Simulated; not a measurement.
# A thicker film of AlAs (110) from five thinner ones

In a field along its normal an insulating film takes a dipole p. Written as a length, p/(ε₀AE), it should grow by 1 − 1/ε for each ångström added.

How it was computed: unnamed code, plane waves with PAW datasets (the program's set soft_2), PBEsol; zincblende films relaxed at a bulk in-plane lattice constant near the measured one, then held in weak fields of both signs with a dipole correction (A is the cell's area, E the outer field).

| run | distance between the outer atoms (Å) | p/(ε₀AE) (Å) |
| --- | --- | --- |
| 5 units | 8.489 | 9.813 |
| 6 units | 10.527 | 11.639 |
| 8 units | 14.540 | 15.230 |
| 9 units | 16.545 | 17.025 |
| 12 units | 22.575 | 22.421 |
| 16 units | 30.613 | ? |

**Question.** What value belongs in the row marked “?”, and how far can the other rows tell?

A least-squares line through the 5 rows shown has slope 0.8950 and intercept 2.2166; no row lies more than 0.001 Å off it. That slope means ε = 1/(1 − 0.8950) = 9.52. At 30.613 it gives 0.8950 × 30.613 + 2.2166 = 29.615 Å, beyond the rows fitted. Rounding and scatter of the rows alone allow about ±0.003 Å there.

The run itself gives 29.617 Å: a miss of +0.002 Å, or 0.0 % of the value. The length is met to within 1 %, though ε is more sensitive than the length: the two thickest films give ε = 9.55.

**Limits.** This is the electronic response alone. A unit is one step of the cut along the normal (a plane, a pair of planes or a cell), and the layers relax along it, away from their bulk spacing where the functional's lattice constant differs from the one held.

Wall times in the study that this comes from, which may hold more runs than are used here (PBEsol, AlAs, k-mesh 8×6×1, cutoff 420 eV), all on 16 threads of Arm Neoverse V2, shared host:

| run | atoms | runs | wall time |
| --- | --- | --- | --- |
| relaxation of atoms | 10 | 3 | 12 to 30 s each |
| SCF | 10 | 3 | 5.8 to 6.5 s each |
| relaxation of atoms | 12 | 1 | 34 s |
| SCF | 12 | 3 | 8.1 to 8.7 s each |
| relaxation of atoms | 16 | 3 | 29 to 60 s each |
| SCF | 16 | 3 | 14 to 15 s each |
| relaxation of atoms | 18 | 1 | 74 s |
| SCF | 18 | 3 | 18 to 20 s each |
| relaxation of atoms | 24 | 3 | 58 s to 2.1 min each |
| SCF | 24 | 3 | 29 to 32 s each |
| relaxation of atoms | 32 | 1 | 4.1 min |
| SCF and DOS | 32 | 1 | 62 s |
| SCF | 32 | 2 | 60 s each |
